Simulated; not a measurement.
# Ionisation potential and electron affinity of WSO (2H monolayer (Janus))

Wanted: ionisation potential and electron affinity of WSO (2H monolayer (Janus)) from density functionals and G0W0.

Method: density functionals and G0W0, plane waves, PAW, Coulomb interaction cut off across the vacuum.

### 1. Starting point

The cell holds 3 atoms: 1 W, 1 O and 1 S. Its edges and angles: a = 3.005 Å, b = 3.005 Å, c = 28.800 Å, α = 90.0°, β = 90.0°, γ = 120.0°. Vacuum lies along c.

The structure was relaxed with PBE. The runs that relaxed it are not among those shown. Spin-orbit coupling is left out unless a step names it. The Coulomb interaction is cut off across the vacuum.

### 2. PBE, 9×9×1 mesh

The cheap functional maps the bands first; the places of the edges decide which points the dearer methods must see.

This step: DFT, PBE, plane waves, PAW; PAW set soft_1.

The input, input.yaml:

```yaml
crystal:
  lattice:
    - [3.0054232082, 0.0, 0.0]
    - [-1.5027116041, 2.6027728474, 0.0]
    - [0.0, 0.0, 28.8]
  atoms:
    - { symbol: W, position: [0.3333333333, 0.6666666667, 0.5081420806] }
    - { symbol: O, position: [0.6666666667, 0.3333333333, 0.5486219072] }
    - { symbol: S, position: [0.6666666667, 0.3333333333, 0.4513780928] }
  periodic: [true, true, false]
kpoints:
  mp_grid: { grid: [9, 9, 1] }
  band_path:
    path:
      - [0, 0, 0]
      - [0.5, 0, 0]
      - [0.3333333333333, 0.3333333333333, 0]
      - [0, 0, 0]
    npoints: 10
hamiltonian:
  xc: pbe
  pseudopotentials: { kind: paw, paw: { folder: soft_1 } }
scf:
  occupations: { method: fermi_dirac, width: 0.02 }
  n_extra_bands: 5
output:
  eigenvalues: true
  write_density: true
  write_potential: true
  elf: true
  volumetric_format: npy
```

Command:

```
$ dft run input.yaml --threads 4 --pin off --max-ram 17510MiB --backend cpu --events-out ev --progress --plain --runs-dir out
```

Numbers of over 12 decimals in the logs are rounded to 6 here.

Output:

```text
scf.n_extra_bands = 5 over 13 filled bands (N_el = 26.0): the run solves 18 bands
Engine: dft, x86_64-unknown-linux-gnu
Pseudopotentials: kind: paw
Pseudopotential: W, paw, valence charge 14, recommended cutoff 420 eV (normal), soft_1/W.paw
Pseudopotential: O, paw, valence charge 6, recommended cutoff 420 eV (normal), soft_1/O.paw
Pseudopotential: S, paw, valence charge 6, recommended cutoff 420 eV (normal), soft_1/S.paw
Functional definition: PBE
  parameter kappa = 0.804
  parameter beta = 0.066725
  exchange = pbe_x(kappa = kappa, mu = beta*pi^2/3)
  correlation = pbe_c(beta = beta)
Crystal: 3 atoms, lattice volume = 225.286 Å³
Basis set: ecut = 420 eV, 4249 PW (Γ)
Bands: 18, of which v1, the nominal top of the filled ones, is band 13 counted from 1 (12 counted from 0)
Symmetry: 6 space group operations
Space group: P3m1 (ITA 156), of the structure as read, at distance tolerance 6.1e-5 Å
k-points: 12 of 81 (time reversal used)
Non-local potential: W, projectors of the file, l = 0: 3, l = 1: 2, l = 2: 2, l = 3: 1
Non-local potential: O, projectors of the file, l = 0: 2, l = 1: 2, l = 2: 1
Non-local potential: S, projectors of the file, l = 0: 2, l = 1: 2, l = 2: 1
PAW form: soft (Blöchl's): semilocal exchange-correlation on the pseudo side does not see the compensation charge
PAW one-centre angular grid: W, 590 points (default); XC on 64 Gauss nodes
PAW one-centre angular grid: O, 110 points (default); XC on 64 Gauss nodes
PAW one-centre angular grid: S, 110 points (default); XC on 64 Gauss nodes
Initial density: superposition of atomic densities (neutral atoms: chi_scale 0, normalization atom)
Initial wavefunctions: pseudopotential atomic-orbital guess
Functional: x = pbe(κ = 0.804, μ = 0.219515), c = pbe(β = 0.066725)
SCF iter   1: F=—  HF=-11858.380157 eV  |F-HF|=—  |Δ(HF+E_count)|=         —  Δρ=5.15e-2  dr2=7.16e0  ethr=3.10e-3  ⟨swp⟩=17.0  Hψ=2418  notcnv=0
preconditioner: auto → none  [insulator: Δε(μ)=2.181 eV  Ē_g=11.727 eV  σ=0.020 eV  W_gap=1.00  n_scr=16 (ndim 8)  ℏωp=10.5 eV  f_vac=0.775  D(μ)=0.00/eV (n_scr^D=0)  ε∞_Penn≈1.8]
SCF iter   2: F=—  HF=-11860.441007 eV  |F-HF|=—  |Δ(HF+E_count)|=    2.06e0  Δρ=9.11e-2  dr2=4.75e1  ethr=3.10e-3  ⟨swp⟩=6.6  Hψ=923  notcnv=0  defer=12  recentre
preconditioner: auto → LDOS  [insulator: Δε(μ)=0.096 eV  Ē_g=9.827 eV  σ=0.020 eV  W_gap=0.75  n_scr=16 (ndim 8)  ℏωp=10.5 eV  f_vac=0.781  D(μ)=1.68/eV (n_scr^D=10)  ε∞_Penn≈2.1  β→1.0]
SCF iter   3: F=—  HF=-11857.215096 eV  |F-HF|=—  |Δ(HF+E_count)|=    3.23e0  Δρ=2.75e-2  dr2=2.22e0  ethr=3.10e-3  ⟨swp⟩=5.6  Hψ=828  notcnv=0
SCF iter   4: F=—  HF=-11857.090426 eV  |F-HF|=—  |Δ(HF+E_count)|=   1.25e-1  Δρ=1.29e-2  dr2=2.92e0  ethr=3.10e-3  ⟨swp⟩=4.7  Hψ=670  notcnv=0  defer=12
SCF iter   5: F=—  HF=-11856.784616 eV  |F-HF|=—  |Δ(HF+E_count)|=   3.06e-1  Δρ=4.82e-3  dr2=6.45e-2  ethr=3.10e-3  ⟨swp⟩=3.9  Hψ=465  notcnv=0  defer=12
SCF iter   6: F=—  HF=-11856.781038 eV  |F-HF|=—  |Δ(HF+E_count)|=   3.58e-3  Δρ=1.46e-3  dr2=2.14e-2  ethr=2.48e-4  ⟨swp⟩=3.9  Hψ=559  notcnv=0  defer=12
SCF iter   7: F=—  HF=-11856.778970 eV  |F-HF|=—  |Δ(HF+E_count)|=   2.07e-3  Δρ=5.49e-4  dr2=2.15e-3  ethr=8.24e-5  ⟨swp⟩=3.2  Hψ=326  notcnv=0  defer=12
SCF iter   8: F=—  HF=-11856.779040 eV  |F-HF|=—  |Δ(HF+E_count)|=   7.00e-5  Δρ=2.10e-4  dr2=3.01e-4  ethr=8.26e-6  ⟨swp⟩=3.6  Hψ=516  notcnv=0  defer=12
SCF iter   9: F=—  HF=-11856.779016 eV  |F-HF|=—  |Δ(HF+E_count)|=   2.37e-5  Δρ=7.70e-5  dr2=3.21e-5  ethr=1.16e-6  ⟨swp⟩=3.2  Hψ=331  notcnv=0  defer=12
SCF iter  10: F=—  HF=-11856.778998 eV  |F-HF|=—  |Δ(HF+E_count)|=   1.83e-5  Δρ=3.87e-5  dr2=7.07e-6  ethr=1.24e-7  ⟨swp⟩=3.7  Hψ=446  notcnv=0  defer=12
SCF iter  11: F=—  HF=-11856.778997 eV  |F-HF|=—  |Δ(HF+E_count)|=   7.16e-7  Δρ=2.21e-5  dr2=2.87e-6  ethr=2.72e-8  ⟨swp⟩=1.9  Hψ=299  notcnv=0  defer=12
SCF iter  12: F=-11856.778997 eV  HF=-11856.778997 eV  |F-HF|=8.64e-8  |Δ(HF+E_count)|=   2.72e-7  Δρ=2.69e-6  dr2=9.04e-8  ethr=3.85e-10  ⟨swp⟩=16.6  Hψ=1426  notcnv=0
SCF 1 converged in 12 iterations: F = -11856.778997 eV  dr2 = 9.04e-8
[...]
NSCF: frozen V_eff on 31 k-points
WARN: The output density's exchange-correlation potential varies sharply where the density is thin. Do not read a vacuum level from v_tot or v_xc, or from such a field of the output density. On a cell that repeats whose density bears no net charge and no dipole along the vacuum's axis use v_es (v_loc + v_h of the components); under efield.dipole_correction with no amplitude use v_es + v_field, which holds any externa [...]
SCF converged after 12 iterations
Free energy (F): -11856.778997 eV
Harris-Foulkes:  -11856.778997 eV  (|F-HF|=8.64e-8)
Internal energy: -11856.778997 eV  (E = F + TS)
E sigma→0 (E₀):  -11856.778997 eV
Fermi energy:    -4.842684 eV
--- Per-component energies (eV) ---
  E_band       = -655.996255
  E_kinetic    = 694.718636
  E_local      = -47820.802204  (includes V_loc(G=0)·N_el)
  E_nonlocal   = 61.333535
  E_hartree    = 23513.777112
  E_xc         = -427.848014
  E_vxc        = -404.998057  (∫ρ·V_xc dr)
  E_paw        = -9348.069444  (= ΣΔE_a)
  E_vpaw       = -213.811907  (= ΣTr[D̂ρ^β])
  E_aug_tail   = 0.000891  (compensation charges beyond the density's cutoff)
  E_ewald      = 21470.110490
  E_smearing   = -0.000000  (= −TS)
  E_closure    = -0.000000  (closes the sum)
  Σ components = -11856.778997   (vs F -11856.778997, Δ=0.00e0)
--- Band table (eV; the first three rows and the last of 12) ---
  k-point 0: bands = [... 9 lower, -9.1036, -7.8392, -7.8392, -5.6121, -3.2753, -3.2753, -2.7478, -2.7478, ... 1 higher]
  k-point 1: bands = [... 9 lower, -9.1452, -8.2158, -8.0175, -5.8561, -3.4423, -3.2785, -3.0219, -2.4845, ... 1 higher]
  k-point 2: bands = [... 9 lower, -9.9395, -8.4802, -8.2252, -6.6090, -3.6604, -3.3128, -2.8127, -1.8292, ... 1 higher]
  k-point 11: bands = [... 9 lower, -10.6445, -9.8204, -8.8193, -6.5600, -4.0594, -2.4802, -1.6243, -0.8737, ... 1 higher]
```

Run time: 2.7 s. Hardware: 4 threads of Intel Xeon 6975P-C (Granite Rapids), shared host; peak memory 0.5 GiB.

This step gave:

| Item | Value |
| --- | --- |
| filled bands | 13 |
| gap | 1.553 eV |
| valence top at | Γ |
| conduction bottom at | K |
| least direct gap | 2.327 eV |
| cell height | 28.80 Å |
| thickness between outer atoms | 2.801 Å |
| ionisation potential (top face) | 6.420 eV |
| electron affinity (top face) | 4.867 eV |

The gap is indirect, with the least direct gap 0.77 eV higher.

Planar mean of the electrostatic potential energy against height above the sheet's middle:

```csv
height above the sheet's middle (Å),planar mean of the electrostatic potential energy (eV)
-8.0,-0.808
-7.5,-0.808
-7.0,-0.808
-6.5,-0.808
-6.0,-0.808
-5.5,-0.808
-5.0,-0.809
-4.5,-0.812
-4.0,-0.824
-3.5,-0.884
-3.0,-1.17
-2.5,-2.60
-2.0,-9.34
-1.5,-16.1
-1.0,-15.3
-0.5,-14.8
0.0,-22.2
0.5,-21.9
1.0,-16.7
1.5,-11.2
2.0,-2.71
2.5,0.354
3.0,0.737
3.5,0.794
4.0,0.805
4.5,0.808
5.0,0.808
5.5,0.807
6.0,0.808
6.5,0.808
7.0,0.808
7.5,0.808
8.0,0.808
```

### 3. r2SCAN, 9×9×1 mesh

The meta-GGA depends on the orbitals through the kinetic-energy density, which usually opens the gap somewhat.

This step: DFT, r2SCAN, plane waves, PAW; PAW set soft_1.

input.yaml, the sections that differ from step 2:

```yaml
kpoints:
  mp_grid: { grid: [9, 9, 1] }
  band_path:
    path:
      - [0.0, 0.0, 0.0]
      - [0.5, 0.0, 0.0]
      - [0.3333333333, 0.3333333333, 0.0]
      - [0.05, 0.0, 0.0]
    npoints: 1
hamiltonian:
  xc: r2scan
  pseudopotentials: { kind: paw, paw: { folder: soft_1 } }
scf:
  occupations: { method: fixed }
  n_extra_bands: 5
# crystal, output: as in step 2
```

Output:

```text
[...]
Crystal: 3 atoms, lattice volume = 225.286 Å³
Basis set: ecut = 500 eV, 5817 PW (Γ), exchange–correlation on 96×96×864 points (64 copies of the dense FFT grid, shifted against one another)
Bands: 18, of which v1, the nominal top of the filled ones, is band 13 counted from 1 (12 counted from 0)
Symmetry: 6 space group operations
[...]
k-points: 12 of 81 (time reversal used)
[...]
SCF iter   1: F=—  HF=-11875.330763 eV  |F-HF|=—  |Δ(HF+E_count)|=         —  Δρ=4.99e-2  dr2=6.91e0  dr2_τ=4.85e-1  ethr=3.10e-3  ⟨swp⟩=7.9  Hψ=1491  notcnv=0  defer=33
[...]
SCF iter  11: F=-11874.100455 eV  HF=-11874.100455 eV  |F-HF|=4.45e-9  |Δ(HF+E_count)|=   4.88e-8  Δρ=2.18e-6  dr2=1.03e-8  dr2_τ=1.38e-9  ethr=3.85e-10  ⟨swp⟩=22.6  Hψ=1972  notcnv=0
SCF 1 converged in 11 iterations: F = -11874.100455 eV  dr2 = 1.03e-8
[...]
NSCF: frozen V_eff on 4 k-points
[...]
SCF converged after 11 iterations
Free energy (F): -11874.100455 eV
[...]
Internal energy: -11874.100455 eV  (E = F + TS)
E sigma→0 (E₀):  -11874.100455 eV
Fermi energy:    -5.841176 eV
[...]
--- Band table (eV; the first three rows and the last of 12) ---
  k-point 0: bands = [... 9 lower, -9.4853, -8.1722, -8.1722, -5.8412, -3.2989, -3.2989, -2.7704, -2.7704, ... 1 higher]
  k-point 1: bands = [... 9 lower, -9.5339, -8.5593, -8.3545, -6.0941, -3.4700, -3.3310, -2.9951, -2.4757, ... 1 higher]
  k-point 2: bands = [... 9 lower, -10.3444, -8.8481, -8.5740, -6.8629, -3.6926, -3.3832, -2.7658, -1.7927, ... 1 higher]
  k-point 11: bands = [... 9 lower, -11.0737, -10.2173, -9.2199, -6.8194, -4.1812, -2.4741, -1.6118, -0.7797, ... 1 higher]
```

The job ended after 3.9 s (4 threads; peak memory 0.9 GiB; 14 s of CPU time).

Numbers from this step:

- gap: 1.660 eV
- valence top at: Γ
- conduction bottom at: K
- least direct gap: 2.538 eV
- cell height: 28.8 Å
- thickness between outer atoms: 2.801 Å
- ionisation potential (top face): 6.699 eV
- electron affinity (top face): 5.039 eV

The gap stands +0.11 eV against PBE.

### 4. HSE06, 6×6×1 mesh

HSE06 mixes in a quarter of exact exchange at short range. Exchange couples all pairs of k points, which makes a full band path dear, so levels are read on the mesh and at chosen points.

This step: DFT, HSE06, plane waves, PAW; PAW set soft_1.

input.yaml, as its differences from that of step 3:

```diff
@@ -11,3 +11,3 @@
 kpoints:
-  mp_grid: { grid: [9, 9, 1] }
+  mp_grid: { grid: [6, 6, 1] }
   band_path:
@@ -20,3 +20,3 @@
 hamiltonian:
-  xc: r2scan
+  xc: hse06
   pseudopotentials: { kind: paw, paw: { folder: soft_1 } }
@@ -25,2 +25,3 @@
   n_extra_bands: 5
+  convergence: { dr2_threshold: 1.0e-10 }
 output:
```

Output:

```text
[...]
davidson cushion auto → on  (no smearing: the cushion is to keep the highest requested band from converging to the state above it; pin scf.eigensolver.cushion to override)
Crystal: 3 atoms, lattice volume = 225.286 Å³
Basis set: ecut = 420 eV, 4249 PW (Γ)
Bands: 18, of which v1, the nominal top of the filled ones, is band 13 counted from 1 (12 counted from 0)
Symmetry: 6 space group operations
[...]
k-points: 7 of 36 (time reversal used)
[...]
k-point 0: bands = [... 9 lower, -10.1304, -8.6100, -8.6100, -6.1466, -3.0255, -3.0255, -2.4412, -2.4412, ... 1 higher]
  k-point 1: bands = [... 9 lower, -10.4610, -9.3187, -8.9507, -6.8169, -3.3789, -3.1127, -2.6764, -1.7603, ... 1 higher]
  k-point 2: bands = [... 9 lower, -11.7934, -9.5950, -8.9725, -7.8925, -3.2996, -2.8920, -1.8995, -0.7444, ... 1 higher]
  k-point 6: bands = [... 9 lower, -11.9388, -10.9501, -9.8824, -7.1425, -4.0073, -2.1376, -1.2024, -0.3114, ... 1 higher]
  the weakly bound empty levels are not read free of the cell's end (exact_exchange)
[key lines of the parts left out:]
Free energy (F): -11857.797653 eV
Fermi energy:    -6.146556 eV
```

Wall time 26 s (4 threads); peak memory 2.5 GiB; 92 s of CPU time.

Numbers from this step:

| Property | Result |
| --- | --- |
| gap | 2.139 eV |
| valence top at | Γ |
| conduction bottom at | K |
| least direct gap | 3.117 eV |
| ionisation potential (top face) | 7.079 eV |
| electron affinity (top face) | 4.940 eV |

The gap stands +0.59 eV against PBE.

### 5. PBE0, 6×6×1 mesh

PBE0 keeps its quarter of exact exchange at all distances, which suits crystals with ε∞ near 4 best.

This step: DFT, PBE0, plane waves, PAW; PAW set soft_1.

input.yaml, as its differences from that of step 4:

```diff
@@ -20,3 +20,3 @@
 hamiltonian:
-  xc: hse06
+  xc: pbe0
   pseudopotentials: { kind: paw, paw: { folder: soft_1 } }
@@ -25,3 +25,2 @@
   n_extra_bands: 5
-  convergence: { dr2_threshold: 1.0e-10 }
 output:
```

Output:

```text
[...]
Crystal: 3 atoms, lattice volume = 225.286 Å³
Basis set: ecut = 420 eV, 4249 PW (Γ)
Bands: 18, of which v1, the nominal top of the filled ones, is band 13 counted from 1 (12 counted from 0)
Symmetry: 6 space group operations
[...]
k-points: 7 of 36 (time reversal used)
[...]
k-point 0: bands = [... 9 lower, -10.5399, -8.9877, -8.9877, -6.4957, -2.6691, -2.6691, -2.0754, -2.0754, ... 1 higher]
  k-point 1: bands = [... 9 lower, -10.8662, -9.7118, -9.3346, -7.1836, -3.0236, -2.7566, -2.3128, -1.3837, ... 1 higher]
  k-point 2: bands = [... 9 lower, -12.1989, -9.9950, -9.3610, -8.2839, -2.9326, -2.5315, -1.5264, -0.3594, ... 1 higher]
  k-point 6: bands = [... 9 lower, -12.3518, -11.3550, -10.2825, -7.5033, -3.6755, -1.7681, -0.8181, 0.0767, ... 1 higher]
  the weakly bound empty levels are not read free of the cell's end (exact_exchange)
[key lines of the parts left out:]
Free energy (F): -11855.600235 eV
Fermi energy:    -6.495679 eV
```

Run time: 26 s. Hardware: 4 threads; peak memory 2.6 GiB.

This step gave:

```
gap                             : 2.820 eV
valence top at                  : Γ
conduction bottom at            : K
least direct gap                : 3.819 eV
ionisation potential (top face) : 7.434 eV
electron affinity (top face)    : 4.614 eV
```

The gap stands +1.27 eV against PBE.

### 6. G0W0@PBE, 84 bands, 6×6×1 mesh

G0W0 replaces the xc potential by the self-energy, built once from these orbitals. Only a window of levels is corrected, while the sums run over the empty bands that the input names. This step takes PAW set soft_1 files.

This step: G0W0 on PBE, plane waves, PAW; PAW set soft_1.

The input, input.yaml:

```yaml
crystal:
  lattice:
    - [3.0054232082, 0.0, 0.0]
    - [-1.5027116041, 2.6027728474, 0.0]
    - [0.0, 0.0, 28.8]
  atoms:
    - { symbol: W, position: [0.3333333333, 0.6666666667, 0.5081420806] }
    - { symbol: O, position: [0.6666666667, 0.3333333333, 0.5486219072] }
    - { symbol: S, position: [0.6666666667, 0.3333333333, 0.4513780928] }
  periodic: [true, true, false]
kpoints:
  mp_grid: { grid: [6, 6, 1] }
hamiltonian:
  xc: pbe
  pseudopotentials: { kind: paw, paw: { folder: soft_1 } }
scf:
  occupations: { method: fixed }
gw:
  n_empty_bands: 71
  ecut_chi: 27.0
  qp_bands: [v2, c2]
  qp_kpoints: band_edges
  screening: { model: contour_deformation }
```

Output:

```text
[...]
Crystal: 3 atoms, lattice volume = 225.286 Å³
Basis set: ecut = 420 eV, 4249 PW (Γ)
Bands: 17, of which v1, the nominal top of the filled ones, is band 13 counted from 1 (12 counted from 0)
Symmetry: 6 space group operations
[...]
k-points: 7 of 36 (time reversal used)
[...]
1    15     -3.3060   -16.0769    -3.1840   -20.5564  0.7474    -1.9539    -2.0105  root
[...]
6    12     -8.8183   -22.6665     3.9357   -18.5406  0.7115    -9.0096    -9.0085  root
     6    13     -6.5574   -20.0562     1.5036   -18.8674  0.7549    -6.2443    -6.2425  root
     6    14     -4.0578   -16.2961    -3.0747   -20.6418  0.7532    -2.7355    -2.7867  root
     6    15     -2.4784   -13.5900    -3.8454   -18.6833  0.7453    -1.1709    -1.2306  root
[key lines of the parts left out:]
SCF converged after 12 iterations
Free energy (F): -11856.779041 eV
Fermi energy:    -5.611183 eV
```

It took 6.7 s on 4 threads; peak memory 0.72 GiB; 23 s of CPU time.

Numbers from this step:

```yaml
bands_summed: 84
plane_waves_in_the_screening_matrix: 91
g0w0_gap_on_the_mesh: 2.633 eV
k_of_the_valence_top: 0, 0, 0
k_of_the_conduction_bottom: 0.3333, 0.3333, 0
starting_gap_on_the_mesh: 1.553 eV
least_direct_g0w0_gap_on_the_computed_points: 3.456 eV
```

The gap on the mesh goes from 1.55 eV to 2.63 eV, a correction of +1.08 eV. Between the two edge states, bare exchange in place of the xc potential would open the gap by 5.83 eV, and correlation takes back 4.75 eV.

(Part 1 of 2 ends here.)

[Paths, hosts, dates, memory and timing lines, banners, echoed tables and standing remarks are left out of the program output.]

[Logs are printed without paths, hosts, clocks, repeated set-up lines and the standing remarks that a program may print on its own settings, such as how far it seeks lower states.]

[Runs of the session that timed out or met a known fault of the program may be left out.]

[Cells called generated may have been cut or substituted from an entry of the Crystallography Open Database or the Materials Project.]

[Hosts, paths, dates, database ids (printed as entryN), source tags and the programs' standing remarks are cut or masked in the printed files.]
